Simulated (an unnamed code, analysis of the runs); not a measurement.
# Scatterers in a linear Cu chain, part 4 of 5

Aim: how strongly do single defects scatter electrons in this chain?

unnamed code; DFT LDA, plane waves, PAW; relaxation of a chain's period (the session's first sound run).

So far, conductance of the junction (G₀): step 5 (transmission between the leads, 14 atoms, spin none, defect …) 0.991.

## Step 7: Relaxation of the scattering region, 13 atoms, spin collinear, defect one Cu replaced by Pt

This step: DFT LDA, plane waves, PAW; relaxation of a junction in a chain, ends held (unnamed code).

System of this step: linear Cu chain, one Cu replaced by Pt. The cell holds 13 atoms: 12 Cu and 1 Pt. Cell: a = 7.500 Å, b = 7.500 Å, c = 28.865 Å, α = 90.0°, β = 90.0°, γ = 90.0°. Regions: held atoms, 7 atoms (7 Cu); free atoms, 6 atoms (5 Cu and 1 Pt). Vacuum lies along a and b. The structure's axis is c.

6 atoms at the defect are free to relax, while 7 stay where the perfect chain has them, so that the ends still repeat as a lead.

input.yaml reads:

```yaml
crystal:
  lattice:
    - [7.5, 0.0, 0.0]
    - [0.0, 7.5, 0.0]
    - [0.0, 0.0, 28.8645090844]
  atoms:
    - { symbol: Cu, position: [0.5, 0.5, 0.0] }
    - { symbol: Cu, position: [0.5, 0.5, 0.076731199] }
    - { symbol: Cu, position: [0.5, 0.5, 0.153462398] }
    - { symbol: Cu, position: [0.5, 0.5, 0.230193597] }
    - { symbol: Cu, position: [0.5, 0.5, 0.306924796] }
    - { symbol: Cu, position: [0.5, 0.5, 0.383655995] }
    - { symbol: Pt, position: [0.5, 0.5, 0.4616344], spin: 0.6 }
    - { symbol: Cu, position: [0.5, 0.5, 0.539612806] }
    - { symbol: Cu, position: [0.5, 0.5, 0.616344005] }
    - { symbol: Cu, position: [0.5, 0.5, 0.693075204] }
    - { symbol: Cu, position: [0.5, 0.5, 0.769806403] }
    - { symbol: Cu, position: [0.5, 0.5, 0.846537602] }
    - { symbol: Cu, position: [0.5, 0.5, 0.923268801] }
magnetization:
  spin_polarized: true
kpoints:
  mp_grid: { grid: [1, 1, 3] }
scf:
  occupations: { method: fermi_dirac, width: 0.05 }
hamiltonian:
  xc: lda
relax:
  constraints: [{ sites: [0, 1, 2, 3, 10, 11, 12] }]
  f_tol: 0.03
  max_steps: 40
```

Started as:

```sh
$ dft run input.yaml --threads 4 --pin off --max-ram 8192MiB --backend cpu --events-out ev --progress --plain --runs-dir out
```

Numbers of over 12 decimals in the logs are rounded to 6 here.

Log:

```text
[...]
Crystal: 13 atoms, lattice volume = 1623.629 Å³
Basis set: ecut = 420 eV, 31769 PW (Γ)
Bands: 148, of which v1, the nominal top of the filled ones, is band 123 counted from 1 (122 counted from 0)
Symmetry: 8 space group operations
k-points: 2 of 3 (time reversal used)
[...]
Starting moments: Σ|m| = 0.6 μB on 1 of 13 sites
[...]
SCF iter   1: F=—  HF=-90883.394340 eV  |F-HF|=—  |Δ(HF+E_count)|=         —  Δρ=3.41e-2 (↑3.01e-2 ↓3.41e-2)  dr2=4.26e1  dr2_m=2.05e-1  M=0.609 μB ∫|m|=0.798 μB  β_m=0.30  ethr=3.10e-3  ⟨swp⟩=7.0  Hψ=2427  notcnv=0  defer=4
[...]
SCF iter  19: F=-90878.497720 eV  HF=-90878.497737 eV  |F-HF|=1.76e-5  |Δ(HF+E_count)|=   7.38e-7  Δρ=1.91e-5 (↑1.91e-5 ↓1.77e-5)  dr2=1.96e-5  dr2_m=3.68e-7  M=1.848 μB ∫|m|=1.951 μB  ethr=9.15e-9  ⟨swp⟩=2.0  Hψ=1474  notcnv=0
SCF 1 converged in 19 iterations: F = -90878.497720 eV  dr2 = 1.96e-5
[...]
relax step   1: F+E_penalty+E_count = -90878.49771971 eV  Δ(F+E_penalty+E_count) = +0.000e0 eV  max|allowed force component| = 3.696e-1 eV/Å  Δτ_max = 0.0000 Å  (19 SCF iters, dr2 threshold 2.25e-5 eV, accepted)
[...]
Starting moments: Σ|m| = 0.6 μB on 1 of 13 sites; this step starts from the density that it was given
[...]
SCF iter  13: F=-90878.504251 eV  HF=-90878.504251 eV  |F-HF|=6.75e-7  |Δ(HF+E_count)|=   1.12e-7  Δρ=3.46e-6 (↑2.17e-6 ↓3.46e-6)  dr2=7.21e-7  dr2_m=3.40e-8  M=1.847 μB ∫|m|=1.952 μB  ethr=2.26e-9  ⟨swp⟩=1.0  Hψ=1200  notcnv=0
SCF 2 converged in 13 iterations: F = -90878.504251 eV  dr2 = 7.21e-7
relax step   2: F+E_penalty+E_count = -90878.50425059 eV  Δ(F+E_penalty+E_count) = -6.531e-3 eV  max|allowed force component| = 1.440e-1 eV/Å  Δτ_max = 0.0163 Å  (13 SCF iters, dr2 threshold 8.54e-6 eV, accepted)
SCF iter   1: F=—  HF=-90878.506511 eV  |F-HF|=—  |Δ(HF+E_count)|=         —  Δρ=3.05e-4 (↑7.96e-5 ↓3.05e-4)  dr2=2.66e-3  dr2_m=3.83e-4  M=1.838 μB ∫|m|=1.943 μB  β_m=0.65  ethr=9.29e-6  ⟨swp⟩=3.0  Hψ=1071  notcnv=0  defer=54
[...]
SCF iter  13: F=-90878.505390 eV  HF=-90878.505391 eV  |F-HF|=5.83e-7  |Δ(HF+E_count)|=   7.79e-8  Δρ=2.57e-6 (↑1.40e-6 ↓2.57e-6)  dr2=6.08e-7  dr2_m=1.74e-8  M=1.848 μB ∫|m|=1.953 μB  ethr=1.75e-10  ⟨swp⟩=2.0  Hψ=1606  notcnv=0
SCF 3 converged in 13 iterations: F = -90878.505390 eV  dr2 = 6.08e-7
relax step   3: F+E_penalty+E_count = -90878.50539031 eV  Δ(F+E_penalty+E_count) = -1.140e-3 eV  max|allowed force component| = 9.198e-3 eV/Å  Δτ_max = 0.0090 Å  (13 SCF iters, dr2 threshold 1.30e-6 eV, accepted)
[...]
SCF iter   3: F=-90878.505391 eV  HF=-90878.505391 eV  |F-HF|=4.77e-8  |Δ(HF+E_count)|=  3.49e-10  Δρ=9.08e-7 (↑9.08e-7 ↓7.80e-7)  dr2=5.82e-8  dr2_m=7.51e-10  M=1.847 μB ∫|m|=1.953 μB  ethr=2.85e-11  ⟨swp⟩=2.0  Hψ=1253  notcnv=0
SCF 4 converged in 3 iterations: F = -90878.505391 eV  dr2 = 5.82e-8
relax step   4: F+E_penalty+E_count = -90878.50539084 eV  Δ(F+E_penalty+E_count) = -5.305e-7 eV  max|allowed force component| = 9.213e-3 eV/Å  Δτ_max = 0.0000 Å  (3 SCF iters, accepted)
SCF converged after 3 iterations
Magnetization: 1.8475 μB (123.9237 up, 122.0763 down)
Absolute magnetization: 1.9523 μB (∫|ρ↑−ρ↓|, with the PAW one-centre terms)
[...]
Per-site moments (μB) at R_I (Å): [(0.027476, 0.913608), (0.029021, 0.913608), (0.042966, 0.913608), (0.064402, 0.912346), (0.111416, 0.907058), (0.248243, 0.907058), (0.558280, 0.937579), (0.248248, 0.907047), (0.111380, 0.907047), (0.064518, 0.910920), (0.043294, 0.910920), (0.029157, 0.913608), (0.027514, 0.913608)]
Free energy (F): -90878.505391 eV
[...]
Internal energy: -90878.299823 eV  (E = F + TS)
E sigma→0 (E₀):  -90878.402607 eV
Entropy (-TS):   -0.205567 eV (-15.813 meV/atom)
Fermi energy:    -3.491181 eV
[...]
--- Forces (eV/Å), atoms counted from 1 ---
  atom   1  Cu     0.00000000     0.00000000     0.01199575
  atom   2  Cu    -0.00000000     0.00000000    -0.02331145
  atom   3  Cu     0.00000000    -0.00000000     0.02609676
  atom   4  Cu    -0.00000000    -0.00000000    -0.05011028
  atom   5  Cu     0.00000000    -0.00000000     0.00891367
  atom   6  Cu    -0.00000000     0.00000000    -0.00465497
  atom   7  Pt     0.00000000    -0.00000000     0.00016786
  atom   8  Cu     0.00000000     0.00000000     0.00462569
  atom   9  Cu    -0.00000000     0.00000000    -0.00921251
  atom  10  Cu     0.00000000    -0.00000000     0.00410313
  atom  11  Cu     0.00000000    -0.00000000     0.01869536
  atom  12  Cu     0.00000000     0.00000000     0.02484166
  atom  13  Cu    -0.00000000     0.00000000    -0.01213896
  max |Σ_I F_I| component: 1.17e-5 eV/Å
--- Relaxed structure (4 steps of the walk, 4 accepted, 0 SCFs on fresh bases) ---
  F+E_penalty+E_count = -90878.50539084 eV   max|allowed force component| = 9.213e-3 eV/Å
  atoms:
    - { symbol: Cu, position: [0.5, 0.5, -3.846153096863904e-11] }
    - { symbol: Cu, position: [0.5, 0.5, 0.076731] }
    - { symbol: Cu, position: [0.5, 0.5, 0.153462] }
    - { symbol: Cu, position: [0.5, 0.5, 0.230194] }
    - { symbol: Cu, position: [0.5, 0.5, 0.306819] }
    - { symbol: Cu, position: [0.5, 0.5, 0.383000] }
    - { symbol: Pt, position: [0.5, 0.5, 0.461744] }
    - { symbol: Cu, position: [0.5, 0.5, 0.540490] }
    - { symbol: Cu, position: [0.5, 0.5, 0.616670] }
    - { symbol: Cu, position: [0.5, 0.5, 0.693301] }
    - { symbol: Cu, position: [0.5, 0.5, 0.769806] }
    - { symbol: Cu, position: [0.5, 0.5, 0.846538] }
    - { symbol: Cu, position: [0.5, 0.5, 0.923269] }
```

It took 4 min on 4 threads of Arm Neoverse V1, shared host; peak memory 3.5 GiB; 11 min of CPU time.

Step by step:

| step | energy less that of the first step (eV) | largest force component (eV/Å) |
| --- | --- | --- |
| 1 | 0.0000 | 0.3696 |
| 2 | -0.0065 | 0.1440 |
| 3 | -0.0077 | 0.0092 |
| 4 | -0.0077 | 0.0092 |

The atoms that moved most (Å):

| atom | dx | dy | dz | length |
| --- | --- | --- | --- | --- |
| Cu8 | 0.000 | 0.000 | 0.025 | 0.025 |
| Cu6 | 0.000 | 0.000 | -0.019 | 0.019 |
| Cu9 | 0.000 | 0.000 | 0.009 | 0.009 |
| Cu10 | 0.000 | 0.000 | 0.007 | 0.007 |

Final coordinates:

```cif
data_structure
_symmetry_space_group_name_H-M 'P 1'
_symmetry_Int_Tables_number 1
_cell_length_a 7.5000
_cell_length_b 7.5000
_cell_length_c 28.8645
_cell_angle_alpha 90.000
_cell_angle_beta 90.000
_cell_angle_gamma 90.000
_cell_volume 1623.63
loop_
_atom_site_label
_atom_site_type_symbol
_atom_site_fract_x
_atom_site_fract_y
_atom_site_fract_z
_atom_site_occupancy
Cu1 Cu 0.50000 0.50000 0.00000 1
Cu2 Cu 0.50000 0.50000 0.07673 1
Cu3 Cu 0.50000 0.50000 0.15346 1
Cu4 Cu 0.50000 0.50000 0.23019 1
Cu5 Cu 0.50000 0.50000 0.30682 1
Cu6 Cu 0.50000 0.50000 0.38300 1
Pt7 Pt 0.50000 0.50000 0.46174 1
Cu8 Cu 0.50000 0.50000 0.54049 1
Cu9 Cu 0.50000 0.50000 0.61667 1
Cu10 Cu 0.50000 0.50000 0.69330 1
Cu11 Cu 0.50000 0.50000 0.76981 1
Cu12 Cu 0.50000 0.50000 0.84654 1
Cu13 Cu 0.50000 0.50000 0.92327 1
```

Numbers from this step:

```
energy at zero smearing : -90878.4026 eV
total moment            : 1.847 μB
absolute moment         : 1.952 μB
```

Site moment by atom:

| atom | site moment (μB) |
| --- | --- |
| Cu1 | 0.027 |
| Cu2 | 0.029 |
| Cu3 | 0.043 |
| Cu4 | 0.064 |
| Cu5 | 0.111 |
| Cu6 | 0.248 |
| Pt7 | 0.558 |
| Cu8 | 0.248 |
| Cu9 | 0.111 |
| Cu10 | 0.065 |
| Cu11 | 0.043 |
| Cu12 | 0.029 |
| Cu13 | 0.028 |

The largest force component on a free atom ends at 0.009 eV/Å, under the limit of 0.03. Pt ends nearest to Cu at 2.27 Å and Cu at 2.27 Å; its sphere holds +0.56 μB.

## Step 8: Transmission between the leads, 13 atoms, spin collinear, defect one Cu replaced by Pt

This step: DFT LDA, plane waves, PAW; transmission of a junction in a chain (unnamed code).

The transmission is computed for this geometry, now with spin, unlike the transmission run before, since moments are present or seeded here.

input.yaml reads:

```yaml
crystal:
  lattice:
    - [7.5, 0.0, 0.0]
    - [0.0, 7.5, 0.0]
    - [0.0, 0.0, 28.8645090844]
  atoms:
    - { symbol: Cu, position: [0.5, 0.5, 0.0] }
    - { symbol: Cu, position: [0.5, 0.5, 0.076731199] }
    - { symbol: Cu, position: [0.5, 0.5, 0.153462398] }
    - { symbol: Cu, position: [0.5, 0.5, 0.230193597] }
    - { symbol: Cu, position: [0.5, 0.5, 0.3068187755], spin: 0.11 }
    - { symbol: Cu, position: [0.5, 0.5, 0.3829998377], spin: 0.25 }
    - { symbol: Pt, position: [0.5, 0.5, 0.4617442643], spin: 0.56 }
    - { symbol: Cu, position: [0.5, 0.5, 0.5404898701], spin: 0.25 }
    - { symbol: Cu, position: [0.5, 0.5, 0.6166700131], spin: 0.11 }
    - { symbol: Cu, position: [0.5, 0.5, 0.6933010115], spin: 0.06 }
    - { symbol: Cu, position: [0.5, 0.5, 0.769806403] }
    - { symbol: Cu, position: [0.5, 0.5, 0.846537602] }
    - { symbol: Cu, position: [0.5, 0.5, 0.923268801] }
magnetization:
  spin_polarized: true
kpoints:
  mp_grid: { grid: [1, 1, 5] }
scf:
  occupations: { method: fermi_dirac, width: 0.05 }
hamiltonian:
  xc: lda
output:
  transmission:
    e_range: [-2, 2]
    de: 0.035
    kmesh: [1, 1]
    reduced_basis: true
    leads: [[12, 0]]
  dos: { projected: true, e_range: [-4, 3] }
  write_potential: true
  write_density: true
  volumetric_format: npy
```

Log:

```text
[...]
Crystal: 13 atoms, lattice volume = 1623.629 Å³
Basis set: ecut = 420 eV, 31769 PW (Γ)
Bands: 149, of which v1, the nominal top of the filled ones, is band 123 counted from 1 (122 counted from 0)
Symmetry: 8 space group operations
[...]
k-points: 3 of 5 (time reversal used)
[...]
Starting moments: Σ|m| = 1.34 μB on 6 of 13 sites
[...]
SCF iter   1: F=—  HF=-90883.501452 eV  |F-HF|=—  |Δ(HF+E_count)|=         —  Δρ=3.36e-2 (↑3.21e-2 ↓3.36e-2)  dr2=4.50e1  dr2_m=1.01e-1  M=0.387 μB ∫|m|=0.408 μB  β_m=0.30  ethr=3.10e-3  ⟨swp⟩=7.2  Hψ=3727  notcnv=0  defer=6
[...]
SCF iter  25: F=-90878.503061 eV  HF=-90878.503061 eV  |F-HF|=3.77e-8  |Δ(HF+E_count)|=   3.81e-9  Δρ=9.08e-7 (↑8.48e-7 ↓9.08e-7)  dr2=4.09e-8  dr2_m=5.82e-10  M=1.924 μB ∫|m|=2.000 μB  ethr=3.21e-11  ⟨swp⟩=2.0  Hψ=1651  notcnv=0
SCF 1 converged in 25 iterations: F = -90878.503061 eV  dr2 = 4.09e-8
[...]
transmission: 72 of 432 steps passed
transmission: 108 of 432 steps passed
[...]
transmission: 432 of 432 steps passed
SCF converged after 25 iterations
Magnetization: 1.9241 μB (123.9621 up, 122.0379 down)
Absolute magnetization: 1.9990 μB (∫|ρ↑−ρ↓|, with the PAW one-centre terms)
[...]
Per-site moments (μB) at R_I (Å): [(0.031931, 0.913608), (0.033247, 0.913608), (0.046812, 0.913608), (0.067740, 0.912346), (0.114133, 0.907058), (0.251380, 0.907058), (0.563720, 0.937579), (0.251423, 0.907047), (0.114093, 0.907047), (0.067856, 0.910920), (0.047133, 0.910920), (0.033381, 0.913608), (0.031969, 0.913608)]
Free energy (F): -90878.503061 eV
[...]
Internal energy: -90878.290712 eV  (E = F + TS)
E sigma→0 (E₀):  -90878.396886 eV
Entropy (-TS):   -0.212349 eV (-16.335 meV/atom)
Fermi energy:    -3.501590 eV
[...]
--- Band table (eV; the first three rows and the last of 6) ---
  k-point 0 ↑: bands = [... 119 lower, -3.8499, -3.7706, -3.6914, -3.6411, -3.6411, -3.0320, -2.9484, -1.4155, ... 22 higher]
  k-point 1 ↑: bands = [... 119 lower, -3.7937, -3.7697, -3.6888, -3.6464, -3.6464, -3.2422, -2.7086, -1.7205, ... 22 higher]
  k-point 2 ↑: bands = [... 119 lower, -3.7557, -3.6876, -3.6575, -3.6575, -3.6445, -3.4571, -2.4099, -2.0610, ... 22 higher]
  k-point 2 ↓: bands = [... 119 lower, -3.6063, -3.6063, -3.5038, -3.4877, -3.4877, -3.3881, -2.3797, -2.0349, ... 22 higher]
--- Transmission ---
  basis      : 497 plane waves across, 36 finite elements along
  points     : 1, standing for a mesh of 1 x 1
[...]
filled         : 31.5 meV over the level at which it is neutral
    channels       : 1.000000e0 up, 1.000000e0 down
[...]
junction   : crystal 0 to crystal 0, 0.41 to 27.06 Å
    transmission   : 9.838386e-1 up, 1.687772e-1 down
    error estimate : 3.376659e-5 up, 7.033132e-5 down from the reduction of the transverse basis, at the most 6.385187e-3 at -1.230000 eV
    conductance    : 1.0483e14 S/m² at 300 K (1.1444e14 on every other energy)
[...]
resistance     : 1.1561e-3 Ω µm² beyond half of each lead's own
```

Run time: 3.8 min. Hardware: 4 threads; peak memory 4.8 GiB.

Numbers from this step:

```yaml
energy_at_zero_smearing: -90878.3969 eV
total_moment: 1.924 μB
absolute_moment: 1.999 μB
transmission_at_the_energy_nearest_the_fermi_level_spin_up: 0.9838
transmission_at_the_energy_nearest_the_fermi_level_spin_down: 0.1688
channels_at_the_energy_nearest_the_fermi_level_spin_up: 1
channels_at_the_energy_nearest_the_fermi_level_spin_down: 1
step_of_the_lead_s_hamiltonian: 1.9 meV
conductance_of_the_junction: 0.7611 G₀
```

Table of transmission by energy, zero at the Fermi level:

| energy (eV) | spin up | spin down |
| --- | --- | --- |
| -2.000 | 2.72 | 0.990 |
| -1.825 | 2.15 | 2.58 |
| -1.790 | 2.08 | 2.54 |
| -1.615 | 2.04 | 2.27 |
| -1.440 | 1.75 | 2.21 |
| -1.405 | 1.74 | 1.75 |
| -1.195 | 2.47 | 2.53 |
| -1.160 | 2.44 | 2.53 |
| -0.985 | 2.39 | 2.45 |
| -0.810 | 2.42 | 2.37 |
| -0.600 | 2.49 | 2.14 |
| -0.390 | 3.26 | 1.86 |
| -0.355 | 3.44 | 1.81 |
| -0.215 | 1.55 | 1.67 |
| -0.005 | 0.984 | 0.169 |
| 0.205 | 0.973 | 1.000 |
| 0.415 | 0.964 | 0.986 |
| 0.590 | 0.959 | 0.976 |
| 0.800 | 0.955 | 0.969 |
| 1.010 | 0.954 | 0.965 |
| 1.185 | 0.953 | 0.963 |
| 1.395 | 0.953 | 0.963 |
| 1.605 | 0.954 | 0.962 |
| 1.815 | 0.954 | 0.962 |

Open channels of the lead against energy, zero at the Fermi level:

| energy (eV) | spin up | spin down |
| --- | --- | --- |
| -2.000 | 3 | 1 |
| -1.790 | 3 | 3 |
| -1.615 | 3 | 3 |
| -1.405 | 3 | 3 |
| -1.195 | 4 | 4 |
| -0.985 | 6 | 4 |
| -0.810 | 6 | 6 |
| -0.600 | 6 | 6 |
| -0.390 | 4 | 4 |
| -0.215 | 4 | 4 |
| -0.005 | 1 | 1 |
| 0.205 | 1 | 1 |
| 0.415 | 1 | 1 |
| 0.590 | 1 | 1 |
| 0.800 | 1 | 1 |
| 1.010 | 1 | 1 |
| 1.185 | 1 | 1 |
| 1.395 | 1 | 1 |
| 1.605 | 1 | 1 |
| 1.815 | 1 | 1 |

Projected DOS an atom over height of the atomic layer and energy from the Fermi level. Layers: Cu Cu Cu Cu Cu Cu Pt Cu Cu Cu Cu Cu Cu (hydrogen named only where alone); broadened by a Gaussian of 0.15 eV, since few k-points sample the long cell.

Ten even steps from '_' (0.0 states/eV) to '@' (10.5 states/eV), each cell a mean:
```
__________________________
__________________________
__________________________
__________________________
__________________________
..________..--..________..
----::::....%%....::::----
====++==::..%%..::==++====
%%######++..++..++######%%
%%%%##%%@@......@@%%##%%%%
++==++++##==..==##++++====
::::::::--@@..@@--::::::::
::::..::::++..++::::..::::
::::::--....__....--::::::
..........::__::..........
________..::..::..________
__________::::::__________
__________......__________
__________________________
__________________________
__________________________
__________________________
```
Columns: height of the atomic layer (Å) from 0 to 26.6; rows upwards: energy from the Fermi level (eV) from -3.98 to 1.47.

Site moment by atom:

| atom | site moment (μB) |
| --- | --- |
| Cu1 | 0.032 |
| Cu2 | 0.033 |
| Cu3 | 0.047 |
| Cu4 | 0.068 |
| Cu5 | 0.114 |
| Cu6 | 0.251 |
| Pt7 | 0.564 |
| Cu8 | 0.251 |
| Cu9 | 0.114 |
| Cu10 | 0.068 |
| Cu11 | 0.047 |
| Cu12 | 0.033 |
| Cu13 | 0.032 |

The conductance is 0.761 G₀, with 1 spin-up and 1 spin-down channels open in the lead; the transmission at the nearest energy alone would give 0.576 G₀, so T(E) varies within the thermal window. The lead's Hamiltonian steps by 1.9 meV, which the program lets pass, though it counts in the error estimate. The largest term of the program's error estimate is 12 %.

## Step 9: Landauer integrals, 13 atoms

This step: Landauer integrals over the computed T(E), interpolated linearly between its energies (analysis of the runs above).

Numbers from this step:

* conductance at 300 K, interpolated from T(E): 0.7682 G₀
* thermopower at 300 K: 9.950 μV/K
* Lorenz number over L0: 1.292
* spin polarisation of the transmission: 65.85 %

T(E) held rigid; rough near sharp steps of T(E). Conductance at 300 K against shift of the leads' level:

shift of the leads' level (eV), conductance at 300 K (G₀) and a bar from the least value:
```
     -1.6       2.11 #######################
     -1.4       1.81 ##################
     -1.2       2.29 ##########################
     -1.0       2.42 #############################
     -0.8       2.39 ############################
     -0.6       2.33 ###########################
     -0.4       2.51 ##############################
     -0.2       1.59 ##############
      0.0       0.77 
      0.2       0.98 ####
      0.4       0.98 ####
      0.6       0.97 ###
      0.8       0.96 ###
      1.0       0.96 ###
      1.2       0.96 ###
      1.4       0.96 ###
      1.6       0.96 ###
```

T(E) held rigid; rough near sharp steps of T(E). Thermopower at 300 K against shift of the leads' level:

shift of the leads' level (eV), thermopower at 300 K (μV/K) and a bar from the least value:
```
    -1.65        3.1 ############
    -1.55        6.5 ##############
    -1.40        6.1 ##############
    -1.30       -6.8 ######
    -1.20      -15.3 #
    -1.10        0.0 ##########
    -0.95        0.3 ##########
    -0.85        0.7 ##########
    -0.75        1.2 ###########
    -0.65        0.8 ##########
    -0.50       -3.0 ########
    -0.40       -2.3 ########
    -0.30       19.0 #####################
    -0.15       22.4 #######################
    -0.05       33.2 ##############################
     0.05      -16.3 
     0.15       -3.7 ########
     0.30        0.4 ##########
     0.40        0.4 ##########
     0.50        0.3 ##########
     0.65        0.2 ##########
     0.75        0.2 ##########
     0.85        0.1 ##########
     0.95        0.1 ##########
     1.10        0.0 ##########
     1.20        0.0 ##########
     1.30        0.0 ##########
     1.40        0.0 ##########
     1.55        0.0 ##########
     1.65        0.0 ##########
```

The two levels move by half the bias each and T(E) is held rigid. The current from the zero-bias T(E) by bias:

| bias (V) | current from the zero-bias T(E) (μA) |
| --- | --- |
| 0.000 | 0 |
| 0.100 | 6.26 |
| 0.200 | 13.8 |
| 0.300 | 22.4 |
| 0.400 | 31.9 |
| 0.500 | 42.5 |
| 0.600 | 54.5 |
| 0.700 | 67.6 |
| 0.800 | 81.2 |
| 0.900 | 94.5 |
| 1.000 | 108 |
| 1.100 | 120 |
| 1.200 | 133 |
| 1.300 | 146 |
| 1.400 | 159 |
| 1.500 | 172 |
| 1.600 | 185 |
| 1.700 | 198 |
| 1.800 | 211 |
| 1.900 | 224 |
| 2.000 | 237 |

The thermopower is 9.95 μV/K. The Lorenz ratio is 1.29, where the Wiedemann-Franz law gives 1. Moving the level by up to 0.1 eV either way gives -16 to 33 μV/K.

(Continued in part 5 of 5.)

[Logs are printed without paths, hosts, clocks, repeated set-up lines and the standing remarks that a program may print on its own settings, such as how far it seeks lower states.]

[Hosts, paths, dates, database ids (printed as entryN), source tags and the programs' standing remarks are cut or masked in the printed files.]
